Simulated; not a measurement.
## 2H-MoSSe bilayer (2H stacking) in a perpendicular field

Aim: how the 2H-MoSSe bilayer (2H stacking) screens a field along its normal, and what the field does to its bands. A positive field points along +c.

Program: an electronic-structure code. Level of theory: plane-wave DFT, PBE-D3(BJ), built-in PAW (set soft_1); PAW set soft_1, in the first sound run; inputs show where later runs differ. Results are calculated unless marked as measured.

**1. The structure**

The cell holds 6 atoms: 2 Se, 2 Mo and 2 S. Its edges and angles: a = 3.250 Å, b = 3.250 Å, c = 50.636 Å, α = 90.0°, β = 90.0°, γ = 120.0°. Regions: layer 1: 2H-MoSSe, 3 atoms (1 Se, 1 Mo and 1 S); layer 2: 2H-MoSSe, 3 atoms (1 Se, 1 Mo and 1 S). Vacuum lies along c.

**2. Relaxation**

The starting cell is a guess, so the in-plane lattice and the atoms are relaxed first, with the slab cut off from its images along the normal.

input.yaml

```yaml
crystal:
  lattice:
    - [3.25, 0.0, 0.0]
    - [-1.625, 2.8145825623, 0.0]
    - [0.0, 0.0, 50.6361427554]
  atoms:
    - { symbol: Se, position: [0.3333333333, 0.6666666667, 0.4028742888] }
    - { symbol: Mo, position: [0.0, 0.0, 0.4385884125] }
    - { symbol: S, position: [0.3333333333, 0.6666666667, 0.469883172] }
    - { symbol: Se, position: [0.0, 0.0, 0.530116828] }
    - { symbol: Mo, position: [0.3333333333, 0.6666666667, 0.5658309517] }
    - { symbol: S, position: [0.0, 0.0, 0.5971257112] }
  periodic: [true, true, false]
kpoints:
  mp_grid: { grid: [12, 12, 1] }
hamiltonian:
  xc: pbe
  dispersion: d3bj
  pseudopotentials: { kind: paw, paw: { folder: soft_1 } }
scf:
  occupations: { method: fermi_dirac, width: 0.05 }
  convergence: { dr2_threshold: 1.0e-09 }
relax:
  f_tol: 0.004
  max_steps: 90
  cell: {}
output:
  write_potential: true
  write_density: true
  volumetric_format: npy
```

The run is started by

```
$ dft run input.yaml --threads 4 --pin off --max-ram 6144MiB --backend cpu --events-out ev --progress --plain --runs-dir out
```

Numbers of over 12 decimals in the logs are rounded to 6 here.

Log:

```text
Warning: relax.cell: scf.convergence.dr2_threshold = 1e-9 eV is looser than the 1.5248839739e-10 eV advised for a relaxation that steers and ends on the stress (1e-10 eV for each atom of the cell: 6, times the square of relax.cell.stress_2d_tol = 0.05 N/m over 19.8 Å (the atoms' height at the walk's start and 5 Å past either face), 2.521e-2 GPa, over a crystal's default 0.05). What an SCF threshold leaves in a stress goes as its square root, and in the free energy as the threshold itself, and one threshold admits the most on a small cell: [figures from the program's tests cut] Set scf.convergence.dr2_threshold to 1.5248839739e-10 eV or tighter. [rest of the remark cut]
Engine: dft, aarch64-unknown-linux-gnu
Pseudopotentials: kind: paw
Pseudopotential: Se, paw, valence charge 16, recommended cutoff 420 eV (normal), soft_1/Se.paw
Pseudopotential: Mo, paw, valence charge 14, recommended cutoff 420 eV (normal), soft_1/Mo.paw
Pseudopotential: S, paw, valence charge 6, recommended cutoff 420 eV (normal), soft_1/S.paw
Functional definition: PBE
  parameter kappa = 0.804
  parameter beta = 0.066725
  exchange = pbe_x(kappa = kappa, mu = beta*pi^2/3)
  correlation = pbe_c(beta = beta)
Crystal: 6 atoms, lattice volume = 463.189 Å³
Basis set: ecut = 420 eV, 9229 PW (Γ), exchange–correlation on 48×48×720 points (8 copies of the dense FFT grid, shifted against one another)
Bands: 44, of which v1, the nominal top of the filled ones, is band 36 counted from 1 (35 counted from 0)
Symmetry: 6 space group operations
Space group: P3m1 (ITA 156), of the structure as read, at distance tolerance 7.7e-5 Å
k-points: 19 of 144 (time reversal used)
Non-local potential: Se, projectors of the file, l = 0: 2, l = 1: 2, l = 2: 3, l = 3: 1
Non-local potential: Mo, projectors of the file, l = 0: 3, l = 1: 2, l = 2: 2, l = 3: 1
Non-local potential: S, projectors of the file, l = 0: 2, l = 1: 2, l = 2: 1
PAW form: soft (Blöchl's): semilocal exchange-correlation on the pseudo side does not see the compensation charge
PAW one-centre angular grid: Se, 590 points (default); XC on 64 Gauss nodes
PAW one-centre angular grid: Mo, 590 points (default); XC on 64 Gauss nodes
PAW one-centre angular grid: S, 110 points (default); XC on 64 Gauss nodes
Initial density: superposition of atomic densities (neutral atoms: chi_scale 0, normalization atom)
Initial wavefunctions: pseudopotential atomic-orbital guess
Functional: x = pbe(κ = 0.804, μ = 0.219515), c = pbe(β = 0.066725)
SCF iter   1: F=—  HF=-22663.787751 eV  |F-HF|=—  |Δ(HF+E_count)|=         —  Δρ=4.08e-2  dr2=1.31e1  ethr=3.10e-3  ⟨swp⟩=18.3  Hψ=5874  notcnv=0
preconditioner: auto → Resta (q_TF=auto, 2.001 Å⁻¹)  ε∞=2.5  [insulator: Δε(μ)=1.144 eV  Ē_g=8.338 eV  σ=0.050 eV  W_gap=1.00  n_scr=32 (ndim 8)  ℏωp=10.4 eV  f_vac=0.730  D(μ)=0.00/eV (n_scr^D=0)  ε∞_Penn≈2.5  vacuum switching on, ρ_ref=5.0e-3 e/Å³]
SCF iter   2: F=—  HF=-22663.161087 eV  |F-HF|=—  |Δ(HF+E_count)|=   6.27e-1  Δρ=3.50e-2  dr2=2.07e1  ethr=3.10e-3  ⟨swp⟩=4.9  Hψ=2483  notcnv=0  defer=29
preconditioner: auto → LDOS  [metal: Δε(μ)=0.029 eV  Ē_g=7.207 eV  σ=0.050 eV  W_gap=0.14  n_scr=32 (ndim 8)  ℏωp=10.4 eV  f_vac=0.731  D(μ)=2.49/eV (n_scr^D=14)  β→1.0]
SCF iter   3: F=—  HF=-22661.232596 eV  |F-HF|=—  |Δ(HF+E_count)|=    1.93e0  Δρ=9.76e-3  dr2=1.47e0  ethr=3.10e-3  ⟨swp⟩=4.9  Hψ=2014  notcnv=0  defer=27
SCF iter   4: F=—  HF=-22661.322154 eV  |F-HF|=—  |Δ(HF+E_count)|=   8.96e-2  Δρ=7.41e-3  dr2=3.17e0  ethr=2.05e-3  ⟨swp⟩=4.3  Hψ=1732  notcnv=0  defer=25
SCF iter   5: F=—  HF=-22661.073841 eV  |F-HF|=—  |Δ(HF+E_count)|=   2.48e-1  Δρ=2.52e-3  dr2=3.84e-2  ethr=2.05e-3  ⟨swp⟩=4.1  Hψ=1490  notcnv=0  defer=28
SCF iter   6: F=—  HF=-22661.078882 eV  |F-HF|=—  |Δ(HF+E_count)|=   5.04e-3  Δρ=1.35e-3  dr2=3.82e-2  ethr=5.33e-5  ⟨swp⟩=3.5  Hψ=1772  notcnv=0  defer=29
SCF iter   7: F=—  HF=-22661.076197 eV  |F-HF|=—  |Δ(HF+E_count)|=   2.68e-3  Δρ=4.78e-4  dr2=3.15e-3  ethr=5.31e-5  ⟨swp⟩=2.3  Hψ=1123  notcnv=0  defer=29
SCF iter   8: F=—  HF=-22661.076185 eV  |F-HF|=—  |Δ(HF+E_count)|=   1.22e-5  Δρ=2.41e-4  dr2=2.83e-4  ethr=4.38e-6  ⟨swp⟩=3.3  Hψ=1484  notcnv=0  defer=29
SCF iter   9: F=—  HF=-22661.076278 eV  |F-HF|=—  |Δ(HF+E_count)|=   9.32e-5  Δρ=1.29e-4  dr2=8.33e-5  ethr=3.93e-7  ⟨swp⟩=3.3  Hψ=1571  notcnv=0  defer=29
SCF iter  10: F=—  HF=-22661.076336 eV  |F-HF|=—  |Δ(HF+E_count)|=   5.73e-5  Δρ=5.04e-5  dr2=8.18e-6  ethr=1.16e-7  ⟨swp⟩=3.1  Hψ=1256  notcnv=0  defer=29
SCF iter  11: F=—  HF=-22661.076339 eV  |F-HF|=—  |Δ(HF+E_count)|=   3.19e-6  Δρ=1.51e-5  dr2=1.57e-6  ethr=1.14e-8  ⟨swp⟩=3.9  Hψ=1928  notcnv=0  defer=29
SCF iter  12: F=—  HF=-22661.076216 eV  |F-HF|=—  |Δ(HF+E_count)|=   1.23e-4  Δρ=3.44e-6  dr2=2.94e-7  ethr=2.19e-9  ⟨swp⟩=2.2  Hψ=1186  notcnv=0  defer=29
SCF iter  13: F=—  HF=-22661.076216 eV  |F-HF|=—  |Δ(HF+E_count)|=   6.12e-9  Δρ=1.80e-6  dr2=9.22e-8  ethr=4.08e-10  ⟨swp⟩=2.3  Hψ=1222  notcnv=0  defer=29
SCF iter  14: F=—  HF=-22661.076216 eV  |F-HF|=—  |Δ(HF+E_count)|=   1.12e-8  Δρ=5.90e-7  dr2=7.32e-9  ethr=1.28e-10  ⟨swp⟩=2.7  Hψ=1154  notcnv=0  defer=29
SCF iter  15: F=—  HF=-22661.076216 eV  |F-HF|=—  |Δ(HF+E_count)|=   1.25e-8  Δρ=3.47e-7  dr2=4.99e-9  ethr=1.02e-11  ⟨swp⟩=3.2  Hψ=1410  notcnv=0  defer=29
SCF iter  16: F=—  HF=-22661.076216 eV  |F-HF|=—  |Δ(HF+E_count)|=  2.66e-10  Δρ=2.60e-7  dr2=1.74e-9  ethr=6.93e-12  ⟨swp⟩=2.7  Hψ=1069  notcnv=0  defer=29
SCF iter  17: F=-22661.076216 eV  HF=-22661.076216 eV  |F-HF|=1.20e-9  |Δ(HF+E_count)|=  6.55e-11  Δρ=1.05e-7  dr2=7.68e-11  ethr=1.39e-12  ⟨swp⟩=11.4  Hψ=5756  notcnv=0
SCF 1 converged in 17 iterations: F = -22661.076216 eV  dr2 = 7.68e-11
  greatest PAW one-centre occupation: 1.000 electrons in one spin orbital (limit 2), on the Se atom at site 3 (counted from 0), in its partial waves of l = 2
relax step   1: F+E_penalty+E_count = -22661.07621576 eV  Δ(F+E_penalty+E_count) = +0.000e0 eV  max|allowed force component| = 1.549e0 eV/Å  Δτ_max = 0.0000 Å  P = -8.350 N/m  Ω = 463.189 Å³  fix = [c, alpha, beta]  reactions: c -0.000 N/m  (17 SCF iters, accepted)
Crystal: 6 atoms, lattice volume = 457.096 Å³
Basis set: ecut = 420 eV, 9073 PW (Γ), exchange–correlation on 48×48×720 points (8 copies of the dense FFT grid, shifted against one another)
Initial density: handed on by an earlier stage of this run
Initial wavefunctions: those handed on with the density
iter 1 solved again at ethr=4.11e-4 eV; its pass at ethr=3.10e-3 eV (dr2=2.96e-1 eV) is discarded
[...]
SCF iter  10: F=—  HF=-22661.339798 eV  |F-HF|=—  |Δ(HF+E_count)|=   1.28e-8  Δρ=5.50e-6  dr2=2.94e-7  ethr=3.00e-9  ⟨swp⟩=2.6  Hψ=1140  notcnv=0  defer=24
SCF iter  11: F=—  HF=-22661.339798 eV  |F-HF|=—  |Δ(HF+E_count)|=   1.32e-7  Δρ=2.35e-6  dr2=2.61e-8  ethr=4.09e-10  ⟨swp⟩=3.2  Hψ=1417  notcnv=0  defer=24
SCF iter  12: F=—  HF=-22661.339798 eV  |F-HF|=—  |Δ(HF+E_count)|=   5.04e-8  Δρ=5.37e-7  dr2=8.68e-9  ethr=3.63e-11  ⟨swp⟩=3.2  Hψ=1442  notcnv=0  defer=24
SCF iter  13: F=—  HF=-22661.339798 eV  |F-HF|=—  |Δ(HF+E_count)|=   4.46e-9  Δρ=6.55e-7  dr2=1.44e-8  ethr=1.20e-11  ⟨swp⟩=3.3  Hψ=1396  notcnv=0  defer=24
SCF iter  14: F=—  HF=-22661.339798 eV  |F-HF|=—  |Δ(HF+E_count)|=  9.09e-11  Δρ=2.37e-7  dr2=1.64e-9  ethr=1.20e-11  ⟨swp⟩=2.2  Hψ=1001  notcnv=0  defer=24
SCF iter  15: F=-22661.339798 eV  HF=-22661.339798 eV  |F-HF|=2.40e-10  |Δ(HF+E_count)|=  8.73e-10  Δρ=7.83e-8  dr2=1.00e-10  ethr=1.39e-12  ⟨swp⟩=12.2  Hψ=6075  notcnv=0
SCF 3 converged in 15 iterations: F = -22661.339798 eV  dr2 = 1.00e-10
relax step   3: F+E_penalty+E_count = -22661.33979842 eV  Δ(F+E_penalty+E_count) = -2.636e-1 eV  max|allowed force component| = 3.190e-1 eV/Å  Δτ_max = 0.0943 Å  P = -1.488 N/m  Ω = 453.969 Å³  energy of the carried Pulay correction = +3.278e-4 eV  fix = [c, alpha, beta]  reactions: c -0.000 N/m  (15 SCF iters, accepted)
[...]
relax step   4: F+E_penalty+E_count = -22661.35538058 eV  Δ(F+E_penalty+E_count) = -1.558e-2 eV  max|allowed force component| = 4.478e-2 eV/Å  Δτ_max = 0.0965 Å  P = +0.171 N/m  Ω = 452.877 Å³  energy of the carried Pulay correction = +3.670e-4 eV  fix = [c, alpha, beta]  reactions: c +0.000 N/m  (13 SCF iters, accepted)
[...]
relax step   5: F+E_penalty+E_count = -22661.35557762 eV  Δ(F+E_penalty+E_count) = -1.970e-4 eV  max|allowed force component| = 1.043e-2 eV/Å  Δτ_max = 0.0086 Å  P = +0.058 N/m  Ω = 452.970 Å³  energy of the carried Pulay correction = +3.637e-4 eV  fix = [c, alpha, beta]  reactions: c +0.000 N/m  (11 SCF iters, accepted)
[...]
relax step   6: F+E_penalty+E_count = -22661.35558265 eV  Δ(F+E_penalty+E_count) = -5.026e-6 eV  max|allowed force component| = 2.115e-3 eV/Å  Δτ_max = 0.0014 Å  P = +0.017 N/m  Ω = 453.033 Å³  energy of the carried Pulay correction = +3.614e-4 eV  fix = [c, alpha, beta]  reactions: c +0.000 N/m  (8 SCF iters, accepted)
Initial wavefunctions: pseudopotential atomic-orbital guess (no wavefunctions were taken with the density)
iter 1 solved again at ethr=3.70e-7 eV; its pass at ethr=3.10e-3 eV (dr2=2.67e-4 eV) is discarded
SCF iter   1: F=—  HF=-22661.355337 eV  |F-HF|=—  |Δ(HF+E_count)|=         —  Δρ=1.54e-5  dr2=2.22e-7  ethr=3.70e-7  ⟨swp⟩=6.3  Hψ=9596  notcnv=0
eigensolver tolerance schedule: the retry pair's looser diagonalisation over-reported the residual by 1198.00 of it (diagonalisation noise at 0.17 of the residual, at the tolerance the schedule requests for it); recorded, not acted on — ethr = c·dr2/N_el stays at c = 1.0e-1
preconditioner: auto → Resta (q_TF=auto, 2.008 Å⁻¹)  ε∞=2.7  [insulator: Δε(μ)=0.871 eV  Ē_g=7.963 eV  σ=0.050 eV  W_gap=1.00  n_scr=32 (ndim 8)  ℏωp=10.5 eV  f_vac=0.741  D(μ)=0.00/eV (n_scr^D=0)  ε∞_Penn≈2.7  vacuum switching on, ρ_ref=4.6e-3 e/Å³]
SCF iter   2: F=—  HF=-22661.355178 eV  |F-HF|=—  |Δ(HF+E_count)|=   1.58e-4  Δρ=7.57e-6  dr2=7.12e-8  ethr=3.09e-10  ⟨swp⟩=5.1  Hψ=2744  notcnv=0
SCF iter   3: F=—  HF=-22661.355178 eV  |F-HF|=—  |Δ(HF+E_count)|=   4.25e-8  Δρ=3.41e-6  dr2=3.98e-8  ethr=9.88e-11  ⟨swp⟩=3.1  Hψ=1376  notcnv=0
SCF iter   4: F=—  HF=-22661.355178 eV  |F-HF|=—  |Δ(HF+E_count)|=   1.00e-8  Δρ=1.78e-6  dr2=3.97e-8  ethr=5.53e-11  ⟨swp⟩=3.2  Hψ=1409  notcnv=0
SCF iter   5: F=—  HF=-22661.355178 eV  |F-HF|=—  |Δ(HF+E_count)|=   4.11e-9  Δρ=7.22e-7  dr2=4.41e-9  ethr=5.51e-11  ⟨swp⟩=1.8  Hψ=976  notcnv=0
SCF iter   6: F=-22661.355178 eV  HF=-22661.355178 eV  |F-HF|=4.40e-10  |Δ(HF+E_count)|=  2.00e-10  Δρ=2.09e-7  dr2=2.19e-10  ethr=1.39e-12  ⟨swp⟩=14.5  Hψ=7657  notcnv=0
SCF 7 converged in 6 iterations: F = -22661.355178 eV  dr2 = 2.19e-10
relax step   7: F+E_penalty+E_count = -22661.35517833 eV  Δ(F+E_penalty+E_count) = +4.043e-4 eV  max|allowed force component| = 1.970e-3 eV/Å  Δτ_max = 0.0000 Å  P = +0.021 N/m  Ω = 453.033 Å³  fix = [c, alpha, beta]  reactions: c +0.000 N/m  stress off target by 2.15e-2 N/m on what of the cell is left free  SCF on the basis re-selected at this cell (its energy is not comparable with the rows above)  (6 SCF iters)
basis re-selected at this cell: Δ(F+E_penalty+E_count) = +4.043e-4 eV, ΔP = +0.004 N/m vs the last step (what re-selecting the basis moved, of the pressure what is left beyond the Pulay correction that the steps carried, after the strain that the cell walked since its last selection, with what the two solves' SCF thresholds leave and, on support functions, any second-order correction that the steps lacked; it is no m [...]
SCF converged after 6 iterations
Free energy (F): -22661.355178 eV
Harris-Foulkes:  -22661.355178 eV  (|F-HF|=4.40e-10)
Internal energy: -22661.355169 eV  (E = F + TS)
E sigma→0 (E₀):  -22661.355173 eV
Entropy (-TS):   -0.000010 eV (-0.002 meV/atom)
Fermi energy:    -4.750184 eV
--- Per-component energies (eV) ---
  E_band       = -2194.187399
  E_kinetic    = 1279.730052
  E_local      = -469016.501459  (includes V_loc(G=0)·N_el)
  E_nonlocal   = -343.192757
  E_hartree    = 233693.807376
  E_xc         = -702.107428
  E_vxc        = -787.892166  (∫ρ·V_xc dr)
  E_paw        = -11900.364689  (= ΣΔE_a)
  E_vpaw       = -713.945296  (= ΣTr[D̂ρ^β])
  E_aug_tail   = -0.000639  (compensation charges beyond the density's cutoff)
  E_ewald      = 224329.636334
  E_disp       = -2.361958  (pairwise vdW)
  E_smearing   = -0.000010  (= −TS)
  E_closure    = 0.000000  (closes the sum)
  Σ components = -22661.355178   (vs F -22661.355178, Δ=0.00e0)
--- Forces (eV/Å), atoms counted from 1 ---
  atom   1  Se     0.00000000    -0.00000000     0.00197085
  atom   2  Mo     0.00000000     0.00000000    -0.00136721
  atom   3  S      0.00000000    -0.00000000    -0.00091790
  atom   4  Se     0.00000000     0.00000000     0.00174307
  atom   5  Mo     0.00000000    -0.00000000    -0.00043404
  atom   6  S      0.00000000     0.00000000    -0.00099110
  max |Σ_I F_I| component: 3.66e-6 eV/Å
--- 2D stress c σ (N/m, compression-positive) ---
        0.021473      -0.000000      -0.000000
       -0.000000       0.021473      -0.000000
       -0.000000      -0.000000       0.000000
  P = ½ c Tr σ = 0.0215 N/m
--- Band table (eV; the first three rows and the last of 19) ---
  k-point 0: bands = [... 32 lower, -6.4411, -6.4411, -5.7634, -5.1398, -3.0788, -3.0788, -2.7209, -2.7209, ... 4 higher]
  k-point 1: bands = [... 32 lower, -6.5804, -6.4631, -5.7315, -5.2629, -3.2321, -3.0845, -3.0097, -2.7700, ... 4 higher]
  k-point 2: bands = [... 32 lower, -6.8144, -6.5520, -5.9867, -5.5856, -3.7702, -3.3209, -3.2510, -2.8890, ... 4 higher]
  k-point 18: bands = [... 32 lower, -7.9268, -7.4352, -5.9526, -5.3108, -4.2618, -3.6182, -3.2697, -2.5698, ... 4 higher]
  the weakly bound empty levels are not read free of the cell's end (no_gap_told)
--- Relaxed structure (6 steps of the walk, 5 accepted, 1 SCFs on fresh bases) ---
  F+E_penalty+E_count = -22661.35517833 eV   max|allowed force component| = 1.970e-3 eV/Å   (the final SCF, on the basis selected at the relaxed cell)
  cell:  # Å, volume = 453.0330 Å³
    - [3.214173, -2.6516949732261164e-18, 0]
    - [-1.607087, 2.783556, 0]
    - [0, 0, 50.6361427554]
  atoms:
    - { symbol: Se, position: [0.333333, 0.666667, 0.406773] }
    - { symbol: Mo, position: [-2.242344581292945e-18, -2.7755575615628914e-17, 0.440533] }
    - { symbol: S, position: [0.333333, 0.666667, 0.470805] }
    - { symbol: Se, position: [7.05409051461276e-19, -2.7755575615628914e-17, 0.529505] }
    - { symbol: Mo, position: [0.333333, 0.666667, 0.563254] }
    - { symbol: S, position: [4.124139138306325e-18, -2.7755575615628914e-17, 0.593549] }
```

Run time: 88 s. Hardware: 4 threads of Arm Neoverse V2, shared host; peak memory 0.95 GiB.

The steps of the relaxation:

| step | energy less that of the first step (eV) | largest force component (eV/Å) | volume (Å³) |
| --- | --- | --- | --- |
| 1 | 0.0000 | 1.5490 | 463.19 |
| 2 | 0.0169 | 2.2714 | 457.10 |
| 3 | -0.2636 | 0.3190 | 453.97 |
| 4 | -0.2792 | 0.0448 | 452.88 |
| 5 | -0.2794 | 0.0104 | 452.97 |
| 6 | -0.2794 | 0.0021 | 453.03 |
| 7* | -0.2790 | 0.0020 | 453.03 |

Relaxation steps marked * repeat the geometry before them on a plane-wave basis chosen anew for their cell, so energy and pressure can jump there. Relaxation step 2 was tried and not accepted.

Forces are held to the 6 operations that the run works with; a distortion that breaks them can't arise in this run.

| cell as run | before | after | change |
| --- | --- | --- | --- |
| a (Å) | 3.250 | 3.214 | -1.1 % |
| b (Å) | 3.250 | 3.214 | -1.1 % |

The atoms that moved most (Å, along periodic axes as changes of fractional coordinates times the final cell, across vacuum about the mean position):

| atom | dx | dy | dz | length |
| --- | --- | --- | --- | --- |
| Se1 | 0.000 | 0.000 | 0.197 | 0.197 |
| S6 | 0.000 | 0.000 | -0.181 | 0.181 |
| Mo5 | 0.000 | 0.000 | -0.130 | 0.130 |
| Mo2 | 0.000 | 0.000 | 0.098 | 0.098 |
| S3 | 0.000 | 0.000 | 0.047 | 0.047 |
| Se4 | 0.000 | 0.000 | -0.031 | 0.031 |

The relaxed structure:

```xyz
6
Lattice="3.2142 0.0000 0.0000 -1.6071 2.7836 0.0000 0.0000 0.0000 50.6361" Properties=species:S:1:pos:R:3
Se    0.0000    1.8557   20.5974
Mo    0.0000    0.0000   22.3069
S     0.0000    1.8557   23.8397
Se    0.0000    0.0000   26.8121
Mo    0.0000    1.8557   28.5210
S     0.0000    0.0000   30.0551
```

The lattice constant a goes from 3.250 to 3.214 Å.

(Part 1 of 4 ends here.)

[Logs are printed without paths, hosts, clocks, repeated set-up lines and the standing remarks that a program may print on its own settings, such as how far it seeks lower states.]

[Hosts, paths, dates, database ids (printed as entryN), source tags and the programs' standing remarks are cut or masked in the printed files.]

[Maps of the electrostatic potential energy from the program leave out the sawtooth potential of an applied field or a dipole correction, so their vacuum need not be flat; planar profiles and work functions include it.]
